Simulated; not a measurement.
# KAg (built on the sites of a database entry of CsAu): phonons up a ladder of methods, part 2 of 4

Wanted: the same phonon run on KAg (built on the sites of a database entry of CsAu) at several levels of theory.

DFT PBEsol, scalar-relativistic, plane waves, PAW (the session's first sound run).

So far. Step 4 (Tight relaxation): The forces vanish by symmetry and the pressure is 0.009 GPa, within the tolerances set. The cell now holds 31.60 Å³/atom.

The structure was built from a prototype and need not be the compound's stable phase.

## Step 5: Phonons at this level, cutoff 420 eV, level PBEsol, PAW

Phonons at the base level, against which the other rungs are read.

The input, input.yaml:

```yaml
crystal:
  lattice:
    - [3.9830817491, 0.0, 0.0]
    - [0.0, 3.9830817491, 0.0]
    - [0.0, 0.0, 3.9830817491]
  atoms:
    - { symbol: K, position: [0.5, 0.5, 0.5] }
    - { symbol: Ag, position: [0.0, 0.0, 0.0] }
kpoints:
  mp_grid: { grid: [10, 10, 10] }
hamiltonian:
  xc: pbesol
scf:
  occupations: { method: methfessel_paxton, width: 0.2 }
output:
  eigenvalues: true
phonons:
  method: dfpt
  qmesh: [2, 2, 2]
  temperatures: { t_max: 1000, t_step: 50 }
  qpath:
    path:
      - [[0.0, 0.0, 0.0], [0.0, 0.5, 0.0], [0.5, 0.5, 0.0], [0.0, 0.0, 0.0], [0.5, 0.5, 0.5], [0.0, 0.5, 0.0]]
      - [[0.5, 0.5, 0.5], [0.5, 0.5, 0.0]]
    npoints: 10
```

Command:

```console
$ dft run input.yaml --threads 8 --pin off --max-ram 14336MiB --backend cpu --events-out ev --progress --plain --runs-dir out
```

Numbers of over 12 decimals in the logs are rounded to 6 here.

Log:

```text
[...]
Crystal: 2 atoms, lattice volume = 63.191 Å³
Basis set: ecut = 420 eV, 1237 PW (Γ), exchange–correlation on 54×54×54 points (8 copies of the dense FFT grid, shifted against one another)
Bands: 18, of which v1, the nominal top of the filled ones, is band 14 counted from 1 (13 counted from 0)
Symmetry: 48 space group operations
k-points: 56 of 1000
[...]
SCF iter   1: F=—  HF=-9037.830751 eV  |F-HF|=—  |Δ(HF+E_count)|=         —  Δρ=3.09e-3  dr2=4.87e-3  ethr=1.77e-3  ⟨swp⟩=4.9  Hψ=4643  notcnv=0
[...]
SCF iter   8: F=-9037.829768 eV  HF=-9037.829768 eV  |F-HF|=3.64e-12  |Δ(HF+E_count)|=  6.55e-11  S|Δr|=    0.00e0  Δρ=6.33e-8  dr2=2.14e-12  ethr=1.00e-12  ⟨swp⟩=5.4  Hψ=4111  notcnv=0
SCF 1 converged in 8 iterations: F = -9037.829768 eV  dr2 = 2.14e-12
[...]
SCF iter   1: F=—  HF=-9037.829768 eV  |F-HF|=—  |Δ(HF+E_count)|=         —  Δρ=1.93e-7  dr2=8.00e-12  ethr=3.53e-8  ⟨swp⟩=3.2  Hψ=7598  notcnv=0
eigensolver tolerance schedule: the retry pair's looser diagonalisation over-reported the residual by 1235227.69 of it (diagonalisation noise at an unbounded share of the residual, at the tolerance the schedule requests for it); recorded, not acted on — ethr = c·dr2/N_el stays at c = 1.0e-1
[...]
SCF iter   2: F=—  HF=-9037.829768 eV  |F-HF|=—  |Δ(HF+E_count)|=   6.33e-8  S|Δr|=    0.00e0  Δρ=1.53e-7  dr2=7.74e-12  ethr=1.00e-12  ⟨swp⟩=6.3  Hψ=4524  notcnv=0
SCF iter   3: F=-9037.829768 eV  HF=-9037.829768 eV  |F-HF|=3.64e-12  |Δ(HF+E_count)|=    0.00e0  S|Δr|=    0.00e0  Δρ=9.27e-8  dr2=2.29e-12  ethr=1.00e-12  ⟨swp⟩=1.0  Hψ=2242  notcnv=0
SCF 2 converged in 3 iterations: F = -9037.829768 eV  dr2 = 2.29e-12
phonons: the bands overlap, so this run is a metal and interpolates without the dipole-dipole term. If the crystal is really an insulator or semiconductor, its LO-TO splitting is missing
NSCF: frozen V_eff on 56 k-points
[...]
DFPT response loops at q = (0, 0, 0) (fractional): preconditioner auto → Kerker (q_TF=auto, 2.382 Å⁻¹) (partly filled bands, converged f_vac=0.009); β = 1.00, the filter's whole step (`scf.mixing.beta` (0.50) is not read by the response loops under this deck's `scf.mixing.preconditioner`; to damp them name `kerker` or `kerker_dos`, under which they read `scf.mixing.beta`, and type it under 1.00, their step now; both keys bind the ground state too); Broyden in place of MSR1
[...]
SCF converged after 8 iterations
[...]
Free energy (F): -9037.829768 eV
[...]
Internal energy: -9037.830942 eV  (E = F + TS)
E sigma→0 (E₀):  -9037.830061 eV
Entropy (-TS):   0.001174 eV (0.587 meV/atom)
Fermi energy:    6.683354 eV
[...]
--- Band table (eV; the first three rows and the last of 56) ---
  k-point 0: bands = [... 10 lower, 2.8184, 2.9752, 2.9752, 2.9752, 10.9490, 10.9490, 12.6285, 12.6285]
  k-point 1: bands = [... 10 lower, 2.9353, 2.9671, 2.9671, 2.9774, 10.5191, 10.9695, 12.4730, 12.4730]
  k-point 2: bands = [... 10 lower, 2.9463, 2.9463, 2.9832, 3.2884, 9.4500, 11.0264, 12.1466, 12.1466]
  k-point 55: bands = [... 10 lower, 2.7605, 3.1640, 3.1640, 8.1506, 8.1506, 8.1506, 8.4291, 13.1946]
--- Phonons (Γ-DFPT): 2 representative perturbations + reference (Σ response iterations 6) ---
  ASR residual: 9.104e-5 → 0.000e0 eV/Å²; symmetrization residual: 2.777e-6 eV/Å²
  ASR residual per site (eV/Å²): 1.55e-5 9.10e-5
  Γ frequencies (cm⁻¹): 0.00 0.00 0.00 105.33 105.33 105.33
--- Phonons (arbitrary-q DFPT): 4 irreducible q on the 2×2×2 mesh ---
  q = [0.0000, 0.0000, 0.0000] (star 1, of the zone-centre solve; hermiticity 4.74e-6, symmetrization 3.11e-11): 0.00 0.00 0.00 105.33 105.33 105.33
  q = [0.0000, 0.0000, -0.5000] (star 3, 4 solved perturbations in 684 linear systems a pass and spin channel, the states on 216 of 1000 k-point pairs; hermiticity 1.77e-13, symmetrization 2.58e-12): 32.90 55.97 55.97 87.30 87.30 131.70
[...]
q = [-0.5000, -0.5000, -0.5000] (star 1, 2 solved perturbations on 126 of 1000 k-point pairs; hermiticity 2.86e-13, symmetrization 1.06e-11): 32.66 32.66 32.66 120.53 120.53 120.53
  sum rule: each row above includes the acoustic sum rule's correction from the zone centre's row sums; it moved no ω² by more than (0.48 cm⁻¹)²
  mesh force constants: q→R imaginary residual 2.20e-17; ASR residual 9.104e-5 → 0.000e0 eV/Å²; symmetrization residual 1.998e-15 eV/Å²
  interpolated dispersion: 62 rows × 6 modes
  density of states and harmonic sums: on the 16×16×16 q-mesh, interpolated from the force constants of a 2×2×2 supercell (no non-analytic term)
  largest difference from the sums on the solved wave vectors: F 2.60e-1 eV, S 3.25e-4 and C_V 6.53e-5 eV/K
  zero-point energy: 0.026089 eV/cell   skipped modes (ω ≤ 0): 67, of them read as no rigid motion or as one in doubt: 64 (3.706e-1 modes/cell left out, lowest -25.67 cm⁻¹)   left out of the sums: 6.19e-2 of the cell's modes: C_V's classical limit lies that fraction below 3 k_B per atom; for a crystal, a wire or a layer, F and S can be off by more, and a phonons.interpolated_qmesh denser along its periods is the remedy for the sampling
```

Elapsed: 25 s, on 8 threads of Arm Neoverse V2, shared host; peak memory 0.87 GiB; 3.1 min of CPU time.

The column dr2 measures how far the density is from self-consistency, as an energy; F and HF (Harris–Foulkes) agree once it is small.

Numbers from this step:

```yaml
sum_rule_residual_before_enforcement: 9.10e-5 eV/Å²
lowest_frequency_on_the_path: -25.67 cm⁻¹
point_group: m-3m
highest_frequency_on_the_path_or_at_a_solved_wavevector: 131.7 cm⁻¹
highest_optical_mode_at_the_zone_centre_no_lo_to_term: 105.3 cm⁻¹
lowest_optical_zone_centre_mode: 105.3 cm⁻¹
lowest_mode_on_the_q_mesh_acoustic_modes_at_gamma_apart: -25.67 cm⁻¹
```

Patterns of degenerate modes are one choice out of their space. Modes at Γ, with each element's share of the kinetic energy:

```csv
mode,frequency (cm⁻¹),symmetry,K %,Ag %
1,0.0,acoustic,27,73
2,0.0,acoustic,27,73
3,0.0,acoustic,27,73
4,105.3,T1u,73,27
5,105.3,T1u,73,27
6,105.3,T1u,73,27
```

Displacements in mode 6 (105.3 cm⁻¹), the largest set to 1:
```
K1   0.00  0.10  1.00
Ag2  0.00 -0.04 -0.36
```

Interpolated from a 2×2×2 q mesh, rough between the solved points. The phonon branches at the labelled points (cm⁻¹):

```
    point  branch 1  branch 2  branch 3  branch 4  branch 5  branch 6
        Γ         0         0         0       105       105       105
  halfway        32        35        35        98        98       117
        X        33        56        56        87        87       132
  halfway        -8        35        57        86       109       128
        M       -26       -26        58        84       125       125
  halfway        -1        45        46        93       108       118
        Γ         0         0         0       105       105       105
  halfway        31        31        42       108       112       112
        R        33        33        33       120       120       120
  halfway        -9        36        46       104       109       126
        X        33        56        56        87        87       132
jump to R        33        33        33       120       120       120
  halfway        13        13        47       104       123       123
        M       -26       -26        58        84       125       125
```

The phonon branches as a text plot (rows in cm⁻¹):

```
    128 |     *********                             ******
    122 |    *       ********               ********      *******
    115 |   *       *     *****          ****    ***       *
    109 |***                 * *** ******          **       *
    102 |***       *          **********            **       *
     96 |   ***   *          **                      ***      *
     89 |      *****      ***                          ***     *
     83 |           ******                                      *
     76 |
     69 |
     63 |
     56 |      ************                            ***    ***
     50 |     *   *        **        ***             ***     *
     43 |    *     *         **         *          ***      *
     37 |   * *            ** **    *           *** *     **
     30 |   ** ***        *    **      *************    ***
     23 |  *      * *           *    **           *    *   **
     17 | *        *             * **
     10 |*           *        **** *               *  *      *
      4 |                *       *
     -3 |                    *    *
     -9 |                  **                       **
    -16 |           * *   *                                   *
    -22 |            *****                                     **
         Γ      X      M          Γ            R        X|R     M
```

Acoustic zeros apart, the lowest mode solved is imaginary, 25.7i cm⁻¹, so the energy falls along it.

## Step 6: Relaxation at the next level, cutoff 420 eV, k-mesh 10×10×10

LDA is the simplest rung. It overbinds, so a smaller cell is to be expected. The cell is relaxed at this level first, starting from the base cell; the level goes from PBEsol, PAW to LDA, PAW.

This step: DFT LDA, scalar-relativistic, plane waves, PAW.

input.yaml, the sections that differ from step 5:

```yaml
hamiltonian:
  xc: lda
output:
  forces: true
  stress: true
  eigenvalues: true
relax:
  adjacent_minimum: "off"
  f_tol: 0.001
  max_steps: 60
  cell: { stress_tol: 0.01 }
# crystal, kpoints, scf: as in step 5
# phonons: removed
```

Log:

```text
[...]
Crystal: 2 atoms, lattice volume = 63.191 Å³
Basis set: ecut = 420 eV, 1237 PW (Γ)
Bands: 18, of which v1, the nominal top of the filled ones, is band 14 counted from 1 (13 counted from 0)
Symmetry: 48 space group operations
[...]
k-points: 56 of 1000
[...]
k-point 55: bands = [... 10 lower, 3.4476, 3.9154, 3.9154, 8.8336, 8.8336, 8.8336, 9.4944, 14.5922]
--- Relaxed structure (5 steps of the walk, 5 accepted, 1 SCFs on fresh bases) ---
[...]
cell:  # Å, volume = 57.1316 Å³
    - [3.851461, 0, 0]
    - [0, 3.851461, 0.0]
    - [0, 0.0, 3.851461]
  atoms:
    - { symbol: K, position: [0.500000, 0.500000, 0.500000] }
    - { symbol: Ag, position: [0, 0, 0] }
[key lines of the parts left out:]
SCF converged after 7 iterations
Free energy (F): -8953.950131 eV
Fermi energy:    7.446953 eV
P = ⅓ Tr σ = -0.0014 GPa (-0.014 kbar)
```

Wall time 3 s (8 threads); peak memory 0.4 GiB.

The steps of the relaxation:

| step | energy less that of the first step (eV) | largest force component (eV/Å) | pressure (GPa) | volume (Å³) |
| --- | --- | --- | --- | --- |
| 1 | 0.0000 | 0.0000 | -1.48 | 63.19 |
| 2 | -0.0181 | 0.0000 | -1.03 | 60.91 |
| 3 | -0.0305 | 0.0000 | 0.28 | 56.30 |
| 4 | -0.0312 | 0.0000 | -0.03 | 57.23 |
| 5 | -0.0312 | 0.0000 | 0.00 | 57.13 |
| 6* | -0.0309 | 0.0000 | 0.00 | 57.13 |

Relaxation steps marked * repeat the geometry before them on a plane-wave basis chosen anew for their cell, so energy and pressure can jump there.

Forces are held to the 48 operations that the run works with; a distortion that breaks them can't arise in this run.

| conventional cell, symmetrised | before | after | change |
| --- | --- | --- | --- |
| a (Å) | 3.983 | 3.851 | -3.3 % |
| b (Å) | 3.983 | 3.851 | -3.3 % |
| c (Å) | 3.983 | 3.851 | -3.3 % |
| volume (Å³/atom) | 31.60 | 28.57 | -9.6 % |

Final coordinates:

```
K Ag
1.0
     3.85146    0.00000    0.00000
     0.00000    3.85146    0.00000
     0.00000    0.00000    3.85146
K Ag
1 1
Cartesian
  1.9257 1.9257 1.9257
  0.0000 0.0000 0.0000
```

Numbers from this step:

```yaml
pressure: -0.001398 GPa
volume_per_atom: 28.57 Å³
```

The volume is 28.57 Å³/atom, -9.6 % against the base level.

## Step 7: Phonons at this level, cutoff 420 eV, level LDA, PAW

Phonons at this level's own cell.

The input, input.yaml:

```yaml
crystal:
  lattice:
    - [3.8514610835, 0.0, 0.0]
    - [0.0, 3.8514610835, 0.0]
    - [0.0, 0.0, 3.8514610835]
  atoms:
    - { symbol: K, position: [0.5, 0.5, 0.5] }
    - { symbol: Ag, position: [0.0, 0.0, 0.0] }
kpoints:
  mp_grid: { grid: [10, 10, 10] }
hamiltonian:
  xc: lda
scf:
  occupations: { method: methfessel_paxton, width: 0.2 }
output:
  eigenvalues: true
phonons:
  method: dfpt
  qmesh: [2, 2, 2]
  temperatures: { t_max: 1000, t_step: 50 }
  qpath:
    path:
      - [[0.0, 0.0, 0.0], [0.0, 0.5, 0.0], [0.5, 0.5, 0.0], [0.0, 0.0, 0.0], [0.5, 0.5, 0.5], [0.0, 0.5, 0.0]]
      - [[0.5, 0.5, 0.5], [0.5, 0.5, 0.0]]
    npoints: 10
```

Log:

```text
[...]
Crystal: 2 atoms, lattice volume = 57.132 Å³
Basis set: ecut = 420 eV, 1141 PW (Γ), exchange–correlation on 54×54×54 points (8 copies of the dense FFT grid, shifted against one another)
Bands: 18, of which v1, the nominal top of the filled ones, is band 14 counted from 1 (13 counted from 0)
Symmetry: 48 space group operations
k-points: 56 of 1000
[...]
k-point 55: bands = [... 10 lower, 3.4476, 3.9154, 3.9154, 8.8336, 8.8336, 8.8336, 9.4944, 14.5922]
[...]
ASR residual: 1.648e-5 → 0.000e0 eV/Å²; symmetrization residual: 6.195e-7 eV/Å²
  ASR residual per site (eV/Å²): 8.87e-6 1.65e-5
  Γ frequencies (cm⁻¹): 0.00 0.00 0.00 116.96 116.96 116.96
--- Phonons (arbitrary-q DFPT): 4 irreducible q on the 2×2×2 mesh ---
[...]
interpolated dispersion: 62 rows × 6 modes
[...]
[key lines of the parts left out:]
SCF converged after 9 iterations
Free energy (F): -8953.950131 eV
Fermi energy:    7.446952 eV
```

Wall time 22 s (8 threads); peak memory 0.8 GiB; 2.6 min of CPU time.

Patterns of degenerate modes are one choice out of their space. The modes at Γ (shares of kinetic energy by element, %):

| mode | frequency (cm⁻¹) | symmetry | K % | Ag % |
| --- | --- | --- | --- | --- |
| 1 | 0.0 | acoustic | 27 | 73 |
| 2 | 0.0 | acoustic | 27 | 73 |
| 3 | 0.0 | acoustic | 27 | 73 |
| 4 | 117.0 | T1u | 73 | 27 |
| 5 | 117.0 | T1u | 73 | 27 |
| 6 | 117.0 | T1u | 73 | 27 |

The highest optical mode at the zone centre (no LO-TO term) is 117.0 cm⁻¹, +11.6 cm⁻¹ against the base run, at a volume -9.6 % from the base. Acoustic zeros apart, the lowest mode solved is imaginary, 34.0i cm⁻¹, so the energy falls along it.

## Step 8: Relaxation at the next level, cutoff 420 eV, k-mesh 10×10×10 (run 2)

PBE is the common GGA; it tends to give cells a little large. The cell is relaxed at this level first, starting from the base cell; the level goes from PBEsol, PAW to PBE, PAW.

This step: DFT PBE, scalar-relativistic, plane waves, PAW.

input.yaml, the sections that differ from step 7:

```yaml
crystal:
  lattice:
    - [3.9830817491, 0.0, 0.0]
    - [0.0, 3.9830817491, 0.0]
    - [0.0, 0.0, 3.9830817491]
  atoms:
    - { symbol: K, position: [0.5, 0.5, 0.5] }
    - { symbol: Ag, position: [0.0, 0.0, 0.0] }
hamiltonian:
  xc: pbe
output:
  forces: true
  stress: true
  eigenvalues: true
relax:
  adjacent_minimum: "off"
  f_tol: 0.001
  max_steps: 60
  cell: { stress_tol: 0.01 }
# kpoints, scf: as in step 7
# phonons: removed
```

Log:

```text
[...]
Crystal: 2 atoms, lattice volume = 63.191 Å³
Basis set: ecut = 420 eV, 1237 PW (Γ), exchange–correlation on 54×54×54 points (8 copies of the dense FFT grid, shifted against one another)
Bands: 18, of which v1, the nominal top of the filled ones, is band 14 counted from 1 (13 counted from 0)
Symmetry: 48 space group operations
[...]
k-points: 56 of 1000
[...]
k-point 55: bands = [... 10 lower, 2.0498, 2.3874, 2.3874, 7.3060, 7.4522, 7.4522, 7.4522, 11.8840]
--- Relaxed structure (6 steps of the walk, 6 accepted, 2 SCFs on fresh bases) ---
[...]
cell:  # Å, volume = 70.1996 Å³
    - [4.125198, 0, 0]
    - [0, 4.125198, 0]
    - [0, 0, 4.125198]
  atoms:
    - { symbol: K, position: [0.500000, 0.500000, 0.500000] }
    - { symbol: Ag, position: [0, 0, 0] }
[key lines of the parts left out:]
SCF converged after 5 iterations
Free energy (F): -9128.167713 eV
Fermi energy:    5.910455 eV
P = ⅓ Tr σ = 0.0000 GPa (0.000 kbar)
```

The job ended after 4.1 s (8 threads; peak memory 0.43 GiB; 26 s of CPU time).

The steps of the relaxation:

```csv
step,energy less that of the first step (eV),largest force component (eV/Å),pressure (GPa),volume (Å³)
1,0.0000,0.0000,1.49,63.19
2,-0.0171,0.0000,0.90,65.54
3,-0.0288,0.0000,0.13,69.47
4,-0.0290,0.0000,0.01,70.18
5,-0.0290,0.0000,0.00,70.27
6*,-0.0296,0.0000,-0.01,70.27
7,-0.0296,0.0000,0.00,70.20
8*,-0.0296,0.0000,0.00,70.20
```

Relaxation steps marked * repeat the geometry before them on a plane-wave basis chosen anew for their cell, so energy and pressure can jump there.

The run keeps the 48 symmetry operations that it works with, so distortions that break them were not tested.

```csv
"conventional cell, symmetrised",before,after,change
a (Å),3.983,4.125,+3.6 %
b (Å),3.983,4.125,+3.6 %
c (Å),3.983,4.125,+3.6 %
volume (Å³/atom),31.60,35.10,+11.1 %
```

Final coordinates:

```
K Ag
1.0
     4.12520    0.00000    0.00000
     0.00000    4.12520    0.00000
     0.00000    0.00000    4.12520
K Ag
1 1
Direct
  0.50000 0.50000 0.50000
  0.00000 0.00000 0.00000
```

The volume is 35.10 Å³/atom, +11.1 % against the base level.

The cell grew by 11.1 % in volume.

## Step 9: Phonons at this level, cutoff 420 eV, level PBE, PAW

Phonons at this level's own cell.

The input, input.yaml:

```yaml
crystal:
  lattice:
    - [4.1251979796, 0.0, 0.0]
    - [0.0, 4.1251979796, 0.0]
    - [0.0, 0.0, 4.1251979796]
  atoms:
    - { symbol: K, position: [0.5, 0.5, 0.5] }
    - { symbol: Ag, position: [0.0, 0.0, 0.0] }
kpoints:
  mp_grid: { grid: [10, 10, 10] }
hamiltonian:
  xc: pbe
scf:
  occupations: { method: methfessel_paxton, width: 0.2 }
output:
  eigenvalues: true
phonons:
  method: dfpt
  qmesh: [2, 2, 2]
  temperatures: { t_max: 1000, t_step: 50 }
  qpath:
    path:
      - [[0.0, 0.0, 0.0], [0.0, 0.5, 0.0], [0.5, 0.5, 0.0], [0.0, 0.0, 0.0], [0.5, 0.5, 0.5], [0.0, 0.5, 0.0]]
      - [[0.5, 0.5, 0.5], [0.5, 0.5, 0.0]]
    npoints: 10
```

Log:

```text
[...]
Crystal: 2 atoms, lattice volume = 70.200 Å³
Basis set: ecut = 420 eV, 1357 PW (Γ), exchange–correlation on 60×60×60 points (8 copies of the dense FFT grid, shifted against one another)
Bands: 18, of which v1, the nominal top of the filled ones, is band 14 counted from 1 (13 counted from 0)
Symmetry: 48 space group operations
k-points: 56 of 1000
[...]
k-point 55: bands = [... 10 lower, 2.0498, 2.3874, 2.3874, 7.3060, 7.4522, 7.4522, 7.4522, 11.8840]
[...]
ASR residual: 4.235e-5 → 0.000e0 eV/Å²; symmetrization residual: 5.684e-7 eV/Å²
  ASR residual per site (eV/Å²): 2.07e-5 4.24e-5
  Γ frequencies (cm⁻¹): 0.00 0.00 0.00 92.59 92.59 92.59
--- Phonons (arbitrary-q DFPT): 4 irreducible q on the 2×2×2 mesh ---
[...]
interpolated dispersion: 62 rows × 6 modes
[...]
[key lines of the parts left out:]
SCF converged after 10 iterations
Free energy (F): -9128.167713 eV
Fermi energy:    5.910455 eV
```

Elapsed: 26 s, on 8 threads; peak memory 0.93 GiB.

Patterns of degenerate modes are one choice out of their space. The modes at Γ (shares of kinetic energy by element, %):

```
mode  frequency (cm⁻¹)  symmetry  K %  Ag %
   1               0.0  acoustic   27    73
   2               0.0  acoustic   27    73
   3               0.0  acoustic   27    73
   4              92.6       T1u   73    27
   5              92.6       T1u   73    27
   6              92.6       T1u   73    27
```

The highest optical mode at the zone centre (no LO-TO term) is 92.6 cm⁻¹, -12.7 cm⁻¹ against the base run, at a volume +11.1 % from the base. Acoustic zeros apart, the lowest mode solved is slightly imaginary, 1.8i cm⁻¹, too near zero to call.

[end of part 2 of 4]

[Logs are printed without paths, hosts, clocks, repeated set-up lines and the standing remarks that a program may print on its own settings, such as how far it seeks lower states.]

[Hosts, paths, dates, database ids (printed as entryN), source tags and the programs' standing remarks are cut or masked in the printed files.]
